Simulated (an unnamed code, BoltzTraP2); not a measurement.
# CeBeN2 (invented, started as alpha-NaFeO2): deformation potentials from strained cells

Aim: how do the band edges of CeBeN2 (invented, started as alpha-NaFeO2) move and split under small strains? The cell was relaxed beforehand at this level; its volume lies 17.8 % over that of the starting entry.

Main program and level: unnamed code; DFT LDA, scalar-relativistic, plane waves, PAW.

**1. Set-up**

The structure is trigonal, space group R-3m (No. 166). Conventional cell: a = 3.380 Å, b = 3.380 Å, c = 13.613 Å, α = 90.00°, β = 90.00°, γ = 120.00°. Nearest to Be lie 6 N at 2.20 Å. Nearest to Ce lie 6 N at 2.32 Å. Nearest to N lie 3 Be at 2.20 Å and 3 Ce at 2.32 Å. Farther neighbours and most contacts between anions are not listed.

**2. Tight relaxation**

The runs that follow take small differences, which need a base closer to rest than an ordinary relaxation gives.

Contents of input.yaml:

```yaml
crystal:
  lattice:
    - [1.6897835666, 0.9755968426, 4.5377028808]
    - [-1.6897835666, 0.9755968426, 4.5377028808]
    - [0.0, -1.9511941486, 4.5377027812]
  atoms:
    - { symbol: Be, position: [1.0, 0.0, 0.0] }
    - { symbol: Ce, position: [0.5, 0.5, 0.5] }
    - { symbol: "N", position: [0.2585196327, 0.2585196327, 0.2585196327] }
    - { symbol: "N", position: [0.7414803673, 0.7414803673, 0.7414803673] }
kpoints:
  mp_grid: { grid: [9, 9, 9] }
hamiltonian:
  xc: lda
scf:
  occupations: { method: fixed }
output:
  forces: true
  stress: true
  eigenvalues: true
relax:
  adjacent_minimum: "off"
  f_tol: 0.001
  max_steps: 60
  cell: { stress_tol: 0.01 }
```

On the command line:

```bash
> dft run input.yaml --threads 2 --pin off --max-ram 5120MiB --backend cpu --events-out ev --progress --plain --runs-dir out
```

Numbers of over 12 decimals in the logs are rounded to 6 here.

The log of the run:

```text
[...]
cell:  # Å, volume = 44.8834 Å³
    - [1.689917, 0.975674, 4.536952]
    - [-1.689917, 0.975674, 4.536952]
    - [0, -1.951348, 4.536952]
  atoms:
    - { symbol: Be, position: [1.0, 5.551115123125783e-17, -5.551115123125783e-17] }
    - { symbol: Ce, position: [0.5, 0.5, 0.500000] }
    - { symbol: N, position: [0.258503, 0.258503, 0.258503] }
    - { symbol: N, position: [0.741497, 0.741497, 0.741497] }
[key lines of the parts left out:]
SCF converged after 6 iterations
Free energy (F): -7236.274510 eV
Fermi energy:    12.971571 eV
P = ⅓ Tr σ = -0.0009 GPa (-0.009 kbar)
```

The job ended after 9.4 s (2 threads of Arm Neoverse V2, shared host; peak memory 0.37 GiB; 18 s of CPU time).

Little changed from the start: no atom moved by 0.005 Å and no cell edge by 0.1 %.

This step gave:

```
free energy                         : -7236.2745 eV
pressure                            : -8.54e-4 GPa
energy per atom                     : -1809.0686 eV
volume per atom                     : 11.22 Å³
VBM k                               : 0.1111, 0.1111, -0.4444
CBM k                               : 0.4444, 0.4444, -0.4444
gap on the ground-state mesh        : 0.7069 eV
direct gap on the ground-state mesh : 1.052 eV
```

**3. Curvature at the band edges**

Central differences along 13 directions give the curvature at each extremum. Two step lengths are used, which the caption names.

Contents of input.yaml:

```yaml
crystal:
  lattice:
    - [1.6899167998, 0.9756737649, 4.5369519224]
    - [-1.6899167998, 0.9756737649, 4.5369519224]
    - [0.0, -1.951347993, 4.5369518228]
  atoms:
    - { symbol: Be, position: [1.0, 0.0, 0.0] }
    - { symbol: Ce, position: [0.5, 0.5, 0.5] }
    - { symbol: "N", position: [0.2585030406, 0.2585030406, 0.2585030406] }
    - { symbol: "N", position: [0.7414969594, 0.7414969594, 0.7414969594] }
kpoints:
  mp_grid: { grid: [9, 9, 9] }
hamiltonian:
  xc: lda
scf:
  occupations: { method: gaussian, width: 0.01 }
  n_extra_bands: 10
output:
  eigenvalues: true
  eigenstates:
    kpoints:
      - [0.381889142, -0.481181019, -0.481181019]
      - [0.384040811, -0.483332688, -0.481181019]
      - [0.383131408, -0.479938752, -0.483665552]
      - [0.387665768, -0.475404392, -0.475404392]
      - [0.384289016, -0.481824063, -0.482937849]
      - [0.382532186, -0.483580893, -0.479424188]
      - [0.387495293, -0.478617787, -0.477096327]
      - [0.379325909, -0.48678717, -0.48526571]
      [... 98 more points cut here ...]
checkpoint:
  read: start.run
  write: ck
  compress: false
  write_wavefunctions: false
  write_every: 100000
```

The log of the run:

```text
[...]
Crystal: 4 atoms, lattice volume = 44.883 Å³
Basis set: ecut = 420 eV, 885 PW (Γ), FFT grids on a1−a3, a2−a3, a3
Bands: 22, of which v1, the nominal top of the filled ones, is band 12 counted from 1 (11 counted from 0)
Symmetry: 12 space group operations
[...]
k-points: 85 of 729
[...]
--- Band table (eV; the first three rows and the last of 85) ---
  k-point 0: bands = [... 8 lower, 9.5688, 11.1809, 11.1809, 11.8622, 13.8683, 14.2407, 14.2407, 14.6255, ... 6 higher]
  k-point 1: bands = [... 8 lower, 9.6814, 10.8982, 11.2438, 11.8484, 13.8804, 14.2116, 14.2262, 14.5615, ... 6 higher]
  k-point 2: bands = [... 8 lower, 10.0756, 10.3687, 11.5414, 11.6848, 13.9421, 14.1641, 14.1770, 14.4294, ... 6 higher]
  k-point 84: bands = [... 8 lower, 10.3648, 10.6097, 10.9319, 11.3003, 13.6784, 14.2287, 14.2475, 14.5874, ... 6 higher]
[key lines of the parts left out:]
SCF converged after 6 iterations
Free energy (F): -7236.274510 eV
Fermi energy:    13.325000 eV
```

Run time: 3 s. Hardware: 2 threads; peak memory 0.36 GiB; 5.7 s of CPU time.

This step gave:

```yaml
gap: 0.6275 eV
least_direct_gap_at_the_extrema: 0.9827 eV
```

Principal masses from central differences at 0.008 and 0.03 1/Å; none where several bands meet, where no mass tensor could be fitted or where the gap at the point is too small for a parabola. Band extrema:

```
      band             point      k1       k2       k3  valleys in the zone  degeneracy  E - E_VBM (eV)  direct gap there (eV)  m1 (m_e)  m2 (m_e)  m3 (m_e)  DOS mass of one valley (m_e)  conductivity mass (m_e)  non-parabolicity (1/eV)
conduction  (0.38,0.52,0.52)  0.3819  -0.4812  -0.4812                    6           1          0.6275                  2.223      3.54      7.36      17.1                          7.64                      6.3                        -
   valence                 L       0        0     -0.5                    3           1               0                 0.9827     0.434     0.831      1.92                         0.884                    0.745                        -
```

The refined gap is 0.627 eV, 79 meV under the value on the ground-state mesh, which misses an extremum. Spin–orbit coupling is left out, and with these heavy atoms it can move the edges and change the masses.

**4. Strained cell: uniform, +0.5 %**

Uniform scaling of the cell gives the volume potentials and the stiffness against it.

The cell differs from the one that the last finished run ended in (a 4.939 → 4.963 Å, b 4.939 → 4.963 Å, c 4.939 → 4.963 Å).

Contents of input.yaml:

```yaml
crystal:
  lattice:
    - [1.6983663838, 0.9805521337, 4.559636682]
    - [-1.6983663838, 0.9805521337, 4.559636682]
    - [0.0, -1.961104733, 4.5596365819]
  atoms:
    - { symbol: Be, position: [1.0, 0.0, 0.0] }
    - { symbol: Ce, position: [0.5, 0.5, 0.5] }
    - { symbol: "N", position: [0.2585030406, 0.2585030406, 0.2585030406] }
    - { symbol: "N", position: [0.7414969594, 0.7414969594, 0.7414969594] }
kpoints:
  mp_grid: { grid: [9, 9, 9] }
hamiltonian:
  xc: lda
scf:
  occupations: { method: gaussian, width: 0.01 }
  n_extra_bands: 7
output:
  forces: true
  stress: true
  eigenvalues: true
  eigenstates:
    kpoints:
      - [-0.381889142, 0.481181019, 0.481181019]
      - [0.481181019, -0.381889142, 0.481181019]
      - [0.481181019, 0.481181019, -0.381889142]
      - [0.0, 0.0, 0.5]
      - [0.0, 0.5, 0.0]
      - [0.5, 0.0, 0.0]
  write_potential: true
  volumetric_format: npy
relax:
  adjacent_minimum: "off"
  f_tol: 0.002
  max_steps: 30
```

The log of the run:

```text
[...]
--- Relaxed structure (4 steps of the walk, 4 accepted, 0 SCFs on fresh bases) ---
  F+E_penalty+E_count = -7236.26928646 eV   max|allowed force component| = 1.506e-4 eV/Å
  atoms:
    - { symbol: Be, position: [1.0, 0.0, -5.551115123125783e-17] }
    - { symbol: Ce, position: [0.5, 0.5, 0.5] }
    - { symbol: N, position: [0.257868, 0.257868, 0.257868] }
    - { symbol: N, position: [0.742132, 0.742132, 0.742132] }
[key lines of the parts left out:]
SCF converged after 6 iterations
Free energy (F): -7236.269286 eV
Fermi energy:    13.052084 eV
P = ⅓ Tr σ = -2.4484 GPa (-24.484 kbar)
```

Run time: 7.3 s. Hardware: 2 threads; peak memory 0.37 GiB; 14 s of CPU time.

Relaxation path:

| step | energy less that of the first step (eV) | largest force component (eV/Å) |
| --- | --- | --- |
| 1 | 0.0000 | 0.1187 |
| 2 | -0.0007 | 0.0652 |
| 3 | -0.0010 | 0.0002 |
| 4 | -0.0010 | 0.0002 |

The run keeps the 12 symmetry operations that it works with, so distortions that break them were not tested.

Final coordinates:

```xyz
4
Lattice="1.6984 0.9806 4.5596 -1.6984 0.9806 4.5596 0.0000 -1.9611 4.5596" Properties=species:S:1:pos:R:3 pbc="T T T"
Be    1.6984    0.9806    4.5596
Ce    0.0000    0.0000    6.8395
N     0.0000    0.0000    3.5274
N     0.0000    0.0000   10.1516
```

From the run's Fermi level; bands 1 to 12 are filled. Levels at the listed points:

```
     k1       k2       k3  band 10 (eV)  band 11 (eV)  band 12 (eV)  band 13 (eV)  band 14 (eV)  band 15 (eV)
-0.3819   0.4812   0.4812        -2.522        -2.305        -1.857        0.3711        0.8864        0.9301
 0.4812  -0.3819   0.4812        -2.522        -2.305        -1.857        0.3711        0.8864        0.9301
 0.4812   0.4812  -0.3819        -2.522        -2.305        -1.857        0.3711        0.8864        0.9301
      0        0      0.5         -4.01        -1.027       -0.3005        0.7103        0.7963        0.9548
      0      0.5        0         -4.01        -1.027       -0.3005        0.7103        0.7963        0.9548
    0.5        0        0         -4.01        -1.027       -0.3005        0.7103        0.7963        0.9548
```

The pressure is -2.45 GPa.

From the first step to the last the energy fell by 0.001 eV, and the largest move was 0.009 Å (N4 and 1 other atom alike).

**5. Strained cell: uniform, -0.5 %**

The opposite sign, so that central differences cancel the even orders.

The cell differs from the one that the last finished run ended in (a 4.963 → 4.914 Å, b 4.963 → 4.914 Å, c 4.963 → 4.914 Å).

input.yaml: that of step 4 with these lines changed.

```diff
@@ -2,5 +2,5 @@
   lattice:
-    - [1.6983663838, 0.9805521337, 4.559636682]
-    - [-1.6983663838, 0.9805521337, 4.559636682]
-    - [0.0, -1.961104733, 4.5596365819]
+    - [1.6814672158, 0.970795396, 4.5142671628]
+    - [-1.6814672158, 0.970795396, 4.5142671628]
+    - [0.0, -1.941591253, 4.5142670636]
   atoms:
```

The log of the run:

```text
[...]
Crystal: 4 atoms, lattice volume = 44.213 Å³
Basis set: ecut = 420 eV, 867 PW (Γ), FFT grids on a1−a2, a2, −a2+a3
Bands: 19, of which v1, the nominal top of the filled ones, is band 12 counted from 1 (11 counted from 0)
Symmetry: 12 space group operations
[...]
k-points: 85 of 729
[...]
--- Relaxed structure (4 steps of the walk, 4 accepted, 0 SCFs on fresh bases) ---
  F+E_penalty+E_count = -7236.26920233 eV   max|allowed force component| = 1.969e-4 eV/Å
  atoms:
    - { symbol: Be, position: [1.0, -5.551115123125783e-17, 0.0] }
    - { symbol: Ce, position: [0.5, 0.5, 0.5] }
    - { symbol: N, position: [0.259147, 0.259147, 0.259147] }
    - { symbol: N, position: [0.740853, 0.740853, 0.740853] }
[key lines of the parts left out:]
SCF converged after 6 iterations
Free energy (F): -7236.269202 eV
Fermi energy:    13.603203 eV
P = ⅓ Tr σ = 2.5979 GPa (25.979 kbar)
```

Run time: 7.2 s. Hardware: 2 threads; peak memory 0.37 GiB.

The steps of the relaxation:

```csv
step,energy less that of the first step (eV),largest force component (eV/Å)
1,0.0000,0.1253
2,-0.0009,0.0573
3,-0.0011,0.0002
4,-0.0011,0.0002
```

The run keeps the 12 symmetry operations that it works with, so distortions that break them were not tested.

Final coordinates:

```xyz
4
Lattice="1.6815 0.9708 4.5143 -1.6815 0.9708 4.5143 0.0000 -1.9416 4.5143" Properties=species:S:1:pos:R:3 pbc="T T T"
Be    1.6815    0.9708    4.5143
Ce    0.0000    0.0000    6.7714
N     0.0000    0.0000    3.5096
N     0.0000    0.0000   10.0332
```

From the run's Fermi level; bands 1 to 12 are filled. Levels at the listed points:

```csv
k1,k2,k3,band 10 (eV),band 11 (eV),band 12 (eV),band 13 (eV),band 14 (eV),band 15 (eV)
-0.3819,0.4812,0.4812,-2.598,-2.439,-1.887,0.3276,0.8902,0.9359
0.4812,-0.3819,0.4812,-2.598,-2.439,-1.887,0.3276,0.8902,0.9359
0.4812,0.4812,-0.3819,-2.598,-2.439,-1.887,0.3276,0.8902,0.9359
0,0,0.5,-4.145,-1.055,-0.2541,0.6997,0.797,0.9673
0,0.5,0,-4.145,-1.055,-0.2541,0.6997,0.797,0.9673
0.5,0,0,-4.145,-1.055,-0.2541,0.6997,0.797,0.9673
```

The pressure is 2.60 GPa.

From the first step to the last the energy fell by 0.001 eV, and the largest move was 0.009 Å (N4 and 1 other atom alike).

**6. Strained cell: along x, +0.5 %**

A stretch along x gives the potentials and stresses for that axis.

input.yaml: that of step 5 with these lines changed.

```diff
@@ -2,5 +2,5 @@
   lattice:
-    - [1.6814672158, 0.970795396, 4.5142671628]
-    - [-1.6814672158, 0.970795396, 4.5142671628]
-    - [0.0, -1.941591253, 4.5142670636]
+    - [1.6983663838, 0.9756737649, 4.5369519224]
+    - [-1.6983663838, 0.9756737649, 4.5369519224]
+    - [0.0, -1.951347993, 4.5369518228]
   atoms:
```

The log of the run:

```text
[...]
Crystal: 4 atoms, lattice volume = 45.108 Å³
Basis set: ecut = 420 eV, 893 PW (Γ), FFT grids on a1−a2, a2, −a2+a3
Bands: 19, of which v1, the nominal top of the filled ones, is band 12 counted from 1 (11 counted from 0)
Symmetry: 4 space group operations
[...]
k-points: 205 of 729
[...]
--- Relaxed structure (4 steps of the walk, 4 accepted, 0 SCFs on fresh bases) ---
  F+E_penalty+E_count = -7236.27376792 eV   max|allowed force component| = 1.539e-5 eV/Å
  atoms:
    - { symbol: Be, position: [1.000000, -5.551115123125783e-17, 5.551115123125783e-17] }
    - { symbol: Ce, position: [0.500000, 0.500000, 0.500000] }
    - { symbol: N, position: [0.256999, 0.256999, 0.260819] }
    - { symbol: N, position: [0.743001, 0.743001, 0.739181] }
[key lines of the parts left out:]
SCF converged after 6 iterations
Free energy (F): -7236.273768 eV
Fermi energy:    13.233945 eV
P = ⅓ Tr σ = -0.9156 GPa (-9.156 kbar)
```

Elapsed: 18 s, on 2 threads; peak memory 0.45 GiB.

The steps of the relaxation:

```
step  energy less that of the first step (eV)  largest force component (eV/Å)
   1                                   0.0000                          0.0455
   2                                  -0.0004                          0.0229
   3                                  -0.0005                          0.0087
   4                                  -0.0005                          0.0000
```

The run keeps the 4 symmetry operations that it works with, so distortions that break them were not tested.

Final coordinates:

```xyz
4
Lattice="1.6984 0.9757 4.5370 -1.6984 0.9757 4.5370 0.0000 -1.9513 4.5370" Properties=species:S:1:pos:R:3 pbc="T T T"
Be    1.6984    0.9757    4.5370
Ce    0.0000    0.0000    6.8054
N     0.0000   -0.0075    3.5153
N     0.0000    0.0075   10.0955
```

From the run's Fermi level; bands 1 to 12 are filled. Levels at the listed points:

```csv
k1,k2,k3,band 10 (eV),band 11 (eV),band 12 (eV),band 13 (eV),band 14 (eV),band 15 (eV)
-0.3819,0.4812,0.4812,-2.555,-2.347,-1.856,0.3589,0.8895,0.9328
0.4812,-0.3819,0.4812,-2.555,-2.347,-1.856,0.3589,0.8895,0.9328
0.4812,0.4812,-0.3819,-2.544,-2.36,-1.869,0.3624,0.8866,0.933
0,0,0.5,-4.066,-1.025,-0.3018,0.7034,0.8034,0.9628
0,0.5,0,-4.048,-1.041,-0.2877,0.7131,0.7942,0.9617
0.5,0,0,-4.048,-1.041,-0.2877,0.7131,0.7942,0.9617
```

From the first step to the last the energy fell by 0.000 eV, and the largest move was 0.008 Å (N3 and 1 other atom alike).

**7. Strained cell: along x, -0.5 %**

The same strain reversed: the difference of the two runs gives the linear term.

input.yaml: that of step 6 with these lines changed.

```diff
@@ -2,4 +2,4 @@
   lattice:
-    - [1.6983663838, 0.9756737649, 4.5369519224]
-    - [-1.6983663838, 0.9756737649, 4.5369519224]
+    - [1.6814672158, 0.9756737649, 4.5369519224]
+    - [-1.6814672158, 0.9756737649, 4.5369519224]
     - [0.0, -1.951347993, 4.5369518228]
```

The log of the run:

```text
[...]
Crystal: 4 atoms, lattice volume = 44.659 Å³
Basis set: ecut = 420 eV, 881 PW (Γ), FFT grids on a1−a2, a2, −a2+a3
Bands: 19, of which v1, the nominal top of the filled ones, is band 12 counted from 1 (11 counted from 0)
Symmetry: 4 space group operations
[...]
k-points: 205 of 729
[...]
--- Relaxed structure (4 steps of the walk, 4 accepted, 0 SCFs on fresh bases) ---
  F+E_penalty+E_count = -7236.27380477 eV   max|allowed force component| = 1.701e-3 eV/Å
  atoms:
    - { symbol: Be, position: [1.000000, 0.0, 5.551115123125783e-17] }
    - { symbol: Ce, position: [0.500000, 0.500000, 0.500000] }
    - { symbol: N, position: [0.260060, 0.260060, 0.256083] }
    - { symbol: N, position: [0.739940, 0.739940, 0.743917] }
[key lines of the parts left out:]
SCF converged after 6 iterations
Free energy (F): -7236.273805 eV
Fermi energy:    13.423362 eV
P = ⅓ Tr σ = 0.9303 GPa (9.303 kbar)
```

Wall time 18 s (2 threads); peak memory 0.45 GiB; 34 s of CPU time.

The steps of the relaxation:

| step | energy less that of the first step (eV) | largest force component (eV/Å) |
| --- | --- | --- |
| 1 | 0.0000 | 0.0471 |
| 2 | -0.0004 | 0.0220 |
| 3 | -0.0005 | 0.0086 |
| 4 | -0.0005 | 0.0017 |

Forces are held to the 4 operations that the run works with; a distortion that breaks them can't arise in this run.

The relaxed structure:

```xyz
4
Lattice="1.6815 0.9757 4.5370 -1.6815 0.9757 4.5370 0.0000 -1.9513 4.5370" Properties=species:S:1:pos:R:3 pbc="T T T"
Be    1.6815    0.9757    4.5370
Ce    0.0000    0.0000    6.8054
N     0.0000    0.0078    3.5216
N     0.0000   -0.0078   10.0893
```

From the run's Fermi level; bands 1 to 12 are filled. Levels at the listed points:

```csv
k1,k2,k3,band 10 (eV),band 11 (eV),band 12 (eV),band 13 (eV),band 14 (eV),band 15 (eV)
-0.3819,0.4812,0.4812,-2.572,-2.401,-1.896,0.3343,0.8804,0.9266
0.4812,-0.3819,0.4812,-2.572,-2.401,-1.896,0.3343,0.8804,0.9266
0.4812,0.4812,-0.3819,-2.582,-2.389,-1.883,0.3305,0.8837,0.9262
0,0,0.5,-4.092,-1.063,-0.2585,0.7004,0.7825,0.9528
0,0.5,0,-4.114,-1.049,-0.2748,0.6902,0.7931,0.9536
0.5,0,0,-4.114,-1.049,-0.2748,0.6902,0.7931,0.9536
```

**8. Strained cell: along z, +0.5 %**

A stretch along z gives the potentials and stresses for that axis.

input.yaml: that of step 7 with these lines changed.

```diff
@@ -2,5 +2,5 @@
   lattice:
-    - [1.6814672158, 0.9756737649, 4.5369519224]
-    - [-1.6814672158, 0.9756737649, 4.5369519224]
-    - [0.0, -1.951347993, 4.5369518228]
+    - [1.6899167998, 0.9756737649, 4.559636682]
+    - [-1.6899167998, 0.9756737649, 4.559636682]
+    - [0.0, -1.951347993, 4.5596365819]
   atoms:
```

The log of the run:

```text
[...]
Crystal: 4 atoms, lattice volume = 45.108 Å³
Basis set: ecut = 420 eV, 897 PW (Γ), FFT grids on a1−a2, a2, −a2+a3
Bands: 19, of which v1, the nominal top of the filled ones, is band 12 counted from 1 (11 counted from 0)
Symmetry: 12 space group operations
[...]
k-points: 85 of 729
[...]
--- Relaxed structure (3 steps of the walk, 3 accepted, 0 SCFs on fresh bases) ---
  F+E_penalty+E_count = -7236.27395856 eV   max|allowed force component| = 2.133e-5 eV/Å
  atoms:
    - { symbol: Be, position: [1.000000, 0.0, 0.0] }
    - { symbol: Ce, position: [0.500000, 0.500000, 0.500000] }
    - { symbol: N, position: [0.258330, 0.258330, 0.258330] }
    - { symbol: N, position: [0.741670, 0.741670, 0.741670] }
[key lines of the parts left out:]
SCF converged after 6 iterations
Free energy (F): -7236.273959 eV
Fermi energy:    13.236636 eV
P = ⅓ Tr σ = -0.6734 GPa (-6.734 kbar)
```

The job ended after 6.1 s (2 threads; peak memory 0.37 GiB).

(Continued in part 2 of 2.)

[Launcher and loader lines and one remark on files are left out of these logs.]

[Logs are printed without paths, hosts, clocks, repeated set-up lines and the standing remarks that a program may print on its own settings, such as how far it seeks lower states.]

[Hosts, paths, dates, database ids (printed as entryN), source tags and the programs' standing remarks are cut or masked in the printed files.]
